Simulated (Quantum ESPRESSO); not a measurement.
# λ and ρ(T) of Mo (Im-3m) from pw.x, ph.x and EPW, part 2 of 5

Wanted: λ, Tc and ρ(T) of Mo (Im-3m) from Quantum ESPRESSO and EPW.

Quantum ESPRESSO 7.5; DFT PBE, scalar-relativistic, plane waves, PseudoDojo 0.4.1 norm-conserving pseudopotentials.

So far. Step 2 (Relaxation): The volume ends at 15.80 Å³ an atom, +1.4 % from the start. Step 3 (Ground state): The Fermi level lies at 20.99 eV and the pressure is 0.022 GPa.

**4. Phonons on the coarse mesh**

ph.x gives the dynamical matrices and the changes of the potential on a coarse q mesh, which EPW interpolates.

File ph.in:

```
phonons
 &inputph
    prefix='x',
    outdir='./tmp',
    tr2_ph=1.0d-14,
    fildyn='x.dyn',
    fildvscf='dvscf',
    ldisp=.true.,
    nq1=4,
    nq2=4,
    nq3=4,
    alpha_mix(1)=0.5,
    amass(1)=95.95,
 /
```

The run is started by

```console
$ OMP_NUM_THREADS=1 mpirun -n 8 ph.x -nk 8 -in ph.in > ph.out
```

What it wrote:

```text
[banner, memory and clock lines left out]
Program PHONON v.7.5

     ./tmp/x.save/

     IMPORTANT: XC functional enforced from input :
     Exchange-correlation= PBE
                           (   1   4   3   4   0   0   0)
     Any further DFT definition will be discarded
     Please, verify this is what you really want

     G-vector sticks info

     Reading collected, re-writing distributed wavefunctions in ./tmp/

     Dynamical matrices for ( 4, 4, 4)  uniform grid of q-points
     (   8 q-points):
       N         xq(1)         xq(2)         xq(3)
       1   0.000000000   0.000000000   0.000000000
       2   0.216506351   0.216506351   0.000000000
       3  -0.433012702  -0.433012702   0.000000000
       4   0.433012702   0.216506351   0.216506351
       5   0.433012702   0.433012702   0.433012702
       6   0.000000000   0.000000000   0.433012702
       7  -0.866025404  -0.216506351  -0.216506351
       8  -0.866025404  -0.866025404  -0.866025404

     Number and degeneracy of irreps per q-point
       N         xq(1)         xq(2)         xq(3)   N irreps
       1   0.000000000   0.000000000   0.000000000       1
        3
       2   0.216506351   0.216506351   0.000000000       3
     No degeneracy
       3  -0.433012702  -0.433012702   0.000000000       3
     No degeneracy
       4   0.433012702   0.216506351   0.216506351       3
     No degeneracy
       5   0.433012702   0.433012702   0.433012702       1
        3
       6   0.000000000   0.000000000   0.433012702       2
        1   2
       7  -0.866025404  -0.216506351  -0.216506351       3
     No degeneracy
       8  -0.866025404  -0.866025404  -0.866025404       1
        3

     Saving dvscf to file. Distribute only q points, not irreducible representations.

     Calculation of q =    0.0000000   0.0000000   0.0000000

     phonons

     bravais-lattice index     =            0
     lattice parameter (alat)  =       5.1742  a.u.
     unit-cell volume          =     106.6347 (a.u.)^3
     number of atoms/cell      =            1
     number of atomic types    =            1
     kinetic-energy cut-off    =      80.0000  Ry
     charge density cut-off    =     320.0000  Ry
     convergence threshold     =      1.0E-14
     beta                      =       0.5000
     number of iterations used =            4
     Exchange-correlation= PBE
                           (   1   4   3   4   0   0   0)

     celldm(1)=    5.17416  celldm(2)=    0.00000  celldm(3)=    0.00000
     celldm(4)=    0.00000  celldm(5)=    0.00000  celldm(6)=    0.00000

     crystal axes: (cart. coord. in units of alat)
               a(1) = ( -0.5774  0.5774  0.5774 )
               a(2) = (  0.5774 -0.5774  0.5774 )
               a(3) = (  0.5774  0.5774 -0.5774 )

     reciprocal axes: (cart. coord. in units 2 pi/alat)
               b(1) = ( -0.0000  0.8660  0.8660 )
               b(2) = (  0.8660 -0.0000  0.8660 )
               b(3) = (  0.8660  0.8660  0.0000 )

     Atoms inside the unit cell:

     Cartesian axes

     site n.  atom      mass           positions (alat units)
        1  Mo     95.9500   tau(    1) = (    0.00000    0.00000    0.00000  )

     Computing dynamical matrix for
                    q = (   0.0000000   0.0000000   0.0000000 )

     49 Sym.Ops. (with q -> -q+G )

     G cutoff =  217.0054  (  10185 G-vectors)     FFT grid: ( 30, 30, 30)

     number of k points=    72  Marzari-Vanderbilt smearing, width (Ry)=  0.0200

     PseudoPot. # 1 for Mo read from file:
     ./pseudo/Mo.upf
     Pseudo is Norm-conserving + core correction, Zval = 14.0
     Using radial grid of 1640 points,  6 beta functions with:
                l(1) =   0
                l(2) =   0
                l(3) =   1
                l(4) =   1
                l(5) =   2
                l(6) =   2

     Mode symmetry, O_h (m-3m)  point group:

     Atomic displacements:
     There are    1 irreducible representations

     Representation     1      3 modes -  To be done

     Alpha used in Ewald sum =   2.8000

     Representation #   1 modes #   1   2   3

     Self-consistent Calculation

     Pert. #  1: Fermi energy shift (Ry) =    -1.0771E-26     1.4106E-37
     Pert. #  2: Fermi energy shift (Ry) =    -8.6165E-27    -1.5673E-37
     Pert. #  3: Fermi energy shift (Ry) =     8.2126E-27     0.0000E+00

      thresh= 1.000E-02 alpha_mix =  0.500 |ddv_scf|^2 =  5.045E-06

     Pert. #  1: Fermi energy shift (Ry) =    -2.5849E-26    -2.4489E-40
     Pert. #  2: Fermi energy shift (Ry) =     1.7233E-26     3.9183E-39
     Pert. #  3: Fermi energy shift (Ry) =     1.8849E-27    -3.5510E-39

      thresh= 2.246E-04 alpha_mix =  0.500 |ddv_scf|^2 =  1.264E-07

     Pert. #  1: Fermi energy shift (Ry) =     2.3695E-26     6.1224E-40
     Pert. #  2: Fermi energy shift (Ry) =    -1.2925E-26    -1.4694E-39
     Pert. #  3: Fermi energy shift (Ry) =     2.5984E-26     7.9591E-40

      thresh= 3.555E-05 alpha_mix =  0.500 |ddv_scf|^2 =  4.755E-09

     Pert. #  1: Fermi energy shift (Ry) =    -8.6165E-27    -3.0612E-41
     Pert. #  2: Fermi energy shift (Ry) =     1.7233E-26    -1.2245E-40
     Pert. #  3: Fermi energy shift (Ry) =     1.3059E-26     1.4923E-40

      thresh= 6.896E-06 alpha_mix =  0.500 |ddv_scf|^2 =  1.835E-11

     Pert. #  1: Fermi energy shift (Ry) =     4.3082E-27     0.0000E+00
     Pert. #  2: Fermi energy shift (Ry) =    -1.2925E-26    -7.6530E-42
     Pert. #  3: Fermi energy shift (Ry) =    -3.0965E-27    -4.7831E-42

      thresh= 4.284E-07 alpha_mix =  0.500 |ddv_scf|^2 =  4.041E-13

     Pert. #  1: Fermi energy shift (Ry) =     1.5079E-26     3.4677E-42
     Pert. #  2: Fermi energy shift (Ry) =    -4.3082E-27     2.0567E-41
     Pert. #  3: Fermi energy shift (Ry) =    -2.0195E-27     2.6905E-42

      thresh= 6.357E-08 alpha_mix =  0.500 |ddv_scf|^2 =  6.296E-15

     End of self-consistent calculation

     Convergence has been achieved

     Number of q in the star =    1
     List of q in the star:
          1   0.000000000   0.000000000   0.000000000

     Diagonalizing the dynamical matrix

     q = (    0.000000000   0.000000000   0.000000000 )

 **************************************************************************
     freq (    1) =       0.193336 [THz] =       6.449005 [cm-1]
     freq (    2) =       0.193336 [THz] =       6.449005 [cm-1]
     freq (    3) =       0.193336 [THz] =       6.449005 [cm-1]
 **************************************************************************

     Mode symmetry, O_h (m-3m)  point group:

     freq (   1-   3) =          6.4  [cm-1]   --> T_1u G_15  G_4- I

     Calculation of q =    0.2165064   0.2165064   0.0000000

     G-vector sticks info

     Title:
[...]
thresh= 4.146E-08 alpha_mix =  0.500 |ddv_scf|^2 =  8.850E-14

[...]
End of self-consistent calculation

     Convergence has been achieved

     Representation #   2 mode #   2

     Self-consistent Calculation

[...]
End of self-consistent calculation

     Convergence has been achieved

     Representation #   3 mode #   3

     Self-consistent Calculation

[...]
thresh= 2.044E-08 alpha_mix =  0.500 |ddv_scf|^2 =  1.504E-15

     End of self-consistent calculation

     Convergence has been achieved

     Number of q in the star =   12
     List of q in the star:
          1  -0.866025404  -0.216506351  -0.216506351
          2  -0.216506351   0.866025404  -0.216506351
          3  -0.866025404   0.216506351  -0.216506351
          4   0.216506351  -0.866025404  -0.216506351
          5   0.216506351  -0.866025404   0.216506351
          6   0.866025404  -0.216506351   0.216506351
          7  -0.866025404   0.216506351   0.216506351
          8  -0.216506351   0.866025404   0.216506351
          9   0.216506351  -0.216506351   0.866025404
         10  -0.216506351  -0.216506351  -0.866025404
         11   0.216506351   0.216506351  -0.866025404
         12  -0.216506351   0.216506351   0.866025404

     Diagonalizing the dynamical matrix

     q = (   -0.866025404  -0.216506351  -0.216506351 )

 **************************************************************************
     freq (    1) =       5.188156 [THz] =     173.058242 [cm-1]
     freq (    2) =       6.979256 [THz] =     232.802913 [cm-1]
     freq (    3) =       7.085808 [THz] =     236.357118 [cm-1]
 **************************************************************************

     Mode symmetry, C_2v (mm2)  point group:

     freq (   1-   1) =        173.1  [cm-1]   --> B_1  D_3  S_3
     freq (   2-   2) =        232.8  [cm-1]   --> A_1  D_1  S_1
     freq (   3-   3) =        236.4  [cm-1]   --> B_2  D_4  S_4

     Calculation of q =   -0.8660254  -0.8660254  -0.8660254

     G-vector sticks info

     Title:
     phonons

     bravais-lattice index     =            0
     lattice parameter (alat)  =       5.1742  a.u.
     unit-cell volume          =     106.6347 (a.u.)^3
     number of atoms/cell      =            1
     number of atomic types    =            1
     number of electrons       =        14.00
     number of Kohn-Sham states=           11
     kinetic-energy cutoff     =      80.0000  Ry
     charge density cutoff     =     320.0000  Ry
     Exchange-correlation= PBE
                           (   1   4   3   4   0   0   0)

     celldm(1)=   5.174164  celldm(2)=   0.000000  celldm(3)=   0.000000
     celldm(4)=   0.000000  celldm(5)=   0.000000  celldm(6)=   0.000000

     crystal axes: (cart. coord. in units of alat)
               a(1) = (  -0.577350   0.577350   0.577350 )
               a(2) = (   0.577350  -0.577350   0.577350 )
               a(3) = (   0.577350   0.577350  -0.577350 )

     reciprocal axes: (cart. coord. in units 2 pi/alat)
               b(1) = ( -0.000000  0.866025  0.866025 )
               b(2) = (  0.866025 -0.000000  0.866025 )
               b(3) = (  0.866025  0.866025  0.000000 )

     PseudoPot. # 1 for Mo read from file:
     ./pseudo/Mo.upf
     Pseudo is Norm-conserving + core correction, Zval = 14.0
     Using radial grid of 1640 points,  6 beta functions with:
[...]
l(5) =   2
                l(6) =   2

     atomic species   valence    mass     pseudopotential
     Mo               14.00    95.95000     Mo( 1.00)

     48 Sym. Ops., with inversion, found

   Cartesian axes

     site n.     atom                  positions (alat units)
         1        Mo     tau(   1) = (   0.0000000   0.0000000   0.0000000  )

     number of k points=   144  Marzari-Vanderbilt smearing, width (Ry)=  0.0200

     Number of k-points >= 100: set verbosity='high' to print them.

     Dense  grid:    10185 G-vectors     FFT dimensions: (  30,  30,  30)

     The potential is recalculated from file :
     ./tmp/_ph0/x.q_8/x.save/charge-density

     Starting wfcs are   10 atomic +    1 random wfcs

     Band Structure Calculation
     Davidson diagonalization with overlap

     ethr =  7.14E-11,  avg # of iterations = 15.7

     End of band structure calculation

     Number of k-points >= 100: set verbosity='high' to print the bands.

     the Fermi energy is    20.9946 ev

     Writing config to output data dir ./tmp/_ph0/x.q_8/x.save/ :
     XML data file

     phonons

     bravais-lattice index     =            0
     lattice parameter (alat)  =       5.1742  a.u.
     unit-cell volume          =     106.6347 (a.u.)^3
     number of atoms/cell      =            1
     number of atomic types    =            1
     kinetic-energy cut-off    =      80.0000  Ry
     charge density cut-off    =     320.0000  Ry
     convergence threshold     =      1.0E-14
     beta                      =       0.5000
     number of iterations used =            4
     Exchange-correlation= PBE
                           (   1   4   3   4   0   0   0)

     celldm(1)=    5.17416  celldm(2)=    0.00000  celldm(3)=    0.00000
     celldm(4)=    0.00000  celldm(5)=    0.00000  celldm(6)=    0.00000

     crystal axes: (cart. coord. in units of alat)
               a(1) = ( -0.5774  0.5774  0.5774 )
               a(2) = (  0.5774 -0.5774  0.5774 )
               a(3) = (  0.5774  0.5774 -0.5774 )

     reciprocal axes: (cart. coord. in units 2 pi/alat)
               b(1) = ( -0.0000  0.8660  0.8660 )
               b(2) = (  0.8660 -0.0000  0.8660 )
               b(3) = (  0.8660  0.8660  0.0000 )

     Atoms inside the unit cell:

     Cartesian axes

     site n.  atom      mass           positions (alat units)
        1  Mo     95.9500   tau(    1) = (    0.00000    0.00000    0.00000  )

     Computing dynamical matrix for
                    q = (  -0.8660254  -0.8660254  -0.8660254 )

     49 Sym.Ops. (with q -> -q+G )

     G cutoff =  217.0054  (  10185 G-vectors)     FFT grid: ( 30, 30, 30)

     number of k points=   144  Marzari-Vanderbilt smearing, width (Ry)=  0.0200

     PseudoPot. # 1 for Mo read from file:
     ./pseudo/Mo.upf
     Pseudo is Norm-conserving + core correction, Zval = 14.0
     Using radial grid of 1640 points,  6 beta functions with:
                l(1) =   0
                l(2) =   0
                l(3) =   1
                l(4) =   1
                l(5) =   2
                l(6) =   2

     Mode symmetry, O_h (m-3m)  point group:

     Atomic displacements:
     There are    1 irreducible representations

     Representation     1      3 modes -  To be done

     Message from routine init_vloc:
     Interpolation table for Vloc re-allocated

     Alpha used in Ewald sum =   2.8000

     Representation #   1 modes #   1   2   3

     Self-consistent Calculation

      thresh= 1.000E-02 alpha_mix =  0.500 |ddv_scf|^2 =  3.004E-05

      thresh= 5.481E-04 alpha_mix =  0.500 |ddv_scf|^2 =  6.803E-07

      thresh= 8.248E-05 alpha_mix =  0.500 |ddv_scf|^2 =  6.633E-09

      thresh= 8.144E-06 alpha_mix =  0.500 |ddv_scf|^2 =  8.554E-12

      thresh= 2.925E-07 alpha_mix =  0.500 |ddv_scf|^2 =  1.404E-12

      thresh= 1.185E-07 alpha_mix =  0.500 |ddv_scf|^2 =  2.224E-14

      thresh= 1.491E-08 alpha_mix =  0.500 |ddv_scf|^2 =  5.010E-16

     End of self-consistent calculation

     Convergence has been achieved

     Number of q in the star =    1
     List of q in the star:
          1  -0.866025404  -0.866025404  -0.866025404

     Diagonalizing the dynamical matrix

     q = (   -0.866025404  -0.866025404  -0.866025404 )

 **************************************************************************
     freq (    1) =       5.723104 [THz] =     190.902215 [cm-1]
     freq (    2) =       5.723104 [THz] =     190.902215 [cm-1]
     freq (    3) =       5.723104 [THz] =     190.902215 [cm-1]
 **************************************************************************

     Mode symmetry, O_h (m-3m)  point group:

     freq (   1-   3) =        190.9  [cm-1]   --> T_1u G_15  G_4-
```

The job ended after 24 min (8 MPI ranks of Arm Neoverse N1, shared host).

Numbers from this step:

```yaml
lowest_frequency_off_the_zone_centre: 114.4 cm⁻¹
largest_magnitude_of_the_acoustic_modes_at_the_zone_centre_before_the_sum_rule: 6.449 cm⁻¹
```

Frequencies at the irreducible wavevectors:

| q1 | q2 | q3 | star | mode 1 (cm⁻¹) | mode 2 (cm⁻¹) | mode 3 (cm⁻¹) |
| --- | --- | --- | --- | --- | --- | --- |
| 0 | 0 | 0 | 1 | 6.4 | 6.4 | 6.4 |
| 0 | 0 | 0.25 | 12 | 114.4 | 135 | 196.1 |
| 0 | 0 | -0.5 | 6 | 146.3 | 202.2 | 266.9 |
| 0 | 0.25 | 0.25 | 24 | 189.5 | 201.7 | 237.5 |
| 0.25 | 0.25 | 0.25 | 2 | 209.9 | 209.9 | 209.9 |
| 0.25 | 0.25 | -0.25 | 6 | 145.2 | 145.2 | 244.4 |
| 0.25 | -0.5 | -0.5 | 12 | 173.1 | 232.8 | 236.4 |
| -0.5 | -0.5 | -0.5 | 1 | 190.9 | 190.9 | 190.9 |

The lowest mode off the zone centre lies at 114 cm⁻¹ and the highest of all solved modes at 267 cm⁻¹, so the solved wavevectors are stable. The acoustic modes at the centre lie within 6.4 cm⁻¹ of zero before the sum rule is imposed.

**5. Bands for the check**

Bands on a path serve later as the test of the Wannier interpolation; inside the frozen window, points that lie on the coarse mesh match by construction, and those between them test it.

File bands.in:

```
 &control
    calculation='bands',
    prefix='x',
    outdir='./tmp',
    pseudo_dir='./pseudo',
    verbosity='high',
 /
 &system
    ibrav=0,
    nat=1,
    ntyp=1,
    ecutwfc=80.0,
    occupations='smearing',
    smearing='mv',
    degauss=0.02,
    nbnd=30,
 /
 &electrons
    conv_thr=1.0d-10,
 /
ATOMIC_SPECIES
 Mo     95.9500  Mo.upf
CELL_PARAMETERS angstrom
    -1.580813700    1.580813700    1.580813700
     1.580813700   -1.580813700    1.580813700
     1.580813700    1.580813700   -1.580813700
ATOMIC_POSITIONS crystal
 Mo     0.000000000   0.000000000   0.000000000
K_POINTS crystal
72
 0.00000000 0.00000000 0.00000000 0.01388889
 0.02941176 -0.02941176 0.02941176 0.01388889
 0.05882353 -0.05882353 0.05882353 0.01388889
 0.08823529 -0.08823529 0.08823529 0.01388889
[the list of k-points goes on]
```

The run is started by

```console
$ OMP_NUM_THREADS=1 mpirun -n 8 pw.x -nk 8 -in bands.in > bands.out
```

What it wrote:

```text
[banner, memory and clock lines left out]
[...]
number of Kohn-Sham states=           30
```

It took 11 s on 8 MPI ranks; 70 s of CPU time.

**6. States on the coarse mesh**

Wannier functions need the states on a full uniform k mesh, and the couplings need it to be a multiple of the q mesh.

File nscf.in:

```
 &control
    calculation='nscf',
    prefix='x',
    outdir='./tmp',
    pseudo_dir='./pseudo',
    verbosity='high',
 /
 &system
    ibrav=0,
    nat=1,
    ntyp=1,
    ecutwfc=80.0,
    occupations='smearing',
    smearing='mv',
    degauss=0.02,
    nbnd=30,
 /
 &electrons
    conv_thr=1.0d-11,
 /
ATOMIC_SPECIES
 Mo     95.9500  Mo.upf
CELL_PARAMETERS angstrom
    -1.580813700    1.580813700    1.580813700
     1.580813700   -1.580813700    1.580813700
     1.580813700    1.580813700   -1.580813700
ATOMIC_POSITIONS crystal
 Mo     0.000000000   0.000000000   0.000000000
K_POINTS crystal
512
 0.00000000 0.00000000 0.00000000 0.00195312
 0.00000000 0.00000000 0.12500000 0.00195312
 0.00000000 0.00000000 0.25000000 0.00195312
 0.00000000 0.00000000 0.37500000 0.00195312
[the list of k-points goes on]
```

The run is started by

```console
$ OMP_NUM_THREADS=1 mpirun -n 8 pw.x -nk 8 -in nscf.in > nscf.out
```

What it wrote:

```text
[banner, memory and clock lines left out]
[...]
number of Kohn-Sham states=           30
     the Fermi energy is    21.0013 ev
```

The job ended after 66 s (8 MPI ranks; 7.7 min of CPU time).

This step gave:

| Quantity | Value |
| --- | --- |
| Fermi energy | 21.00 eV |

(Continued in part 3 of 5.)

[The logs of pw.x and epw.x are selected lines.]

[Logs are printed without paths, hosts, clocks, repeated set-up lines and the standing remarks that a program may print on its own settings, such as how far it seeks lower states.]

[Hosts, paths, dates, database ids (printed as entryN), source tags and the programs' standing remarks are cut or masked in the printed files.]
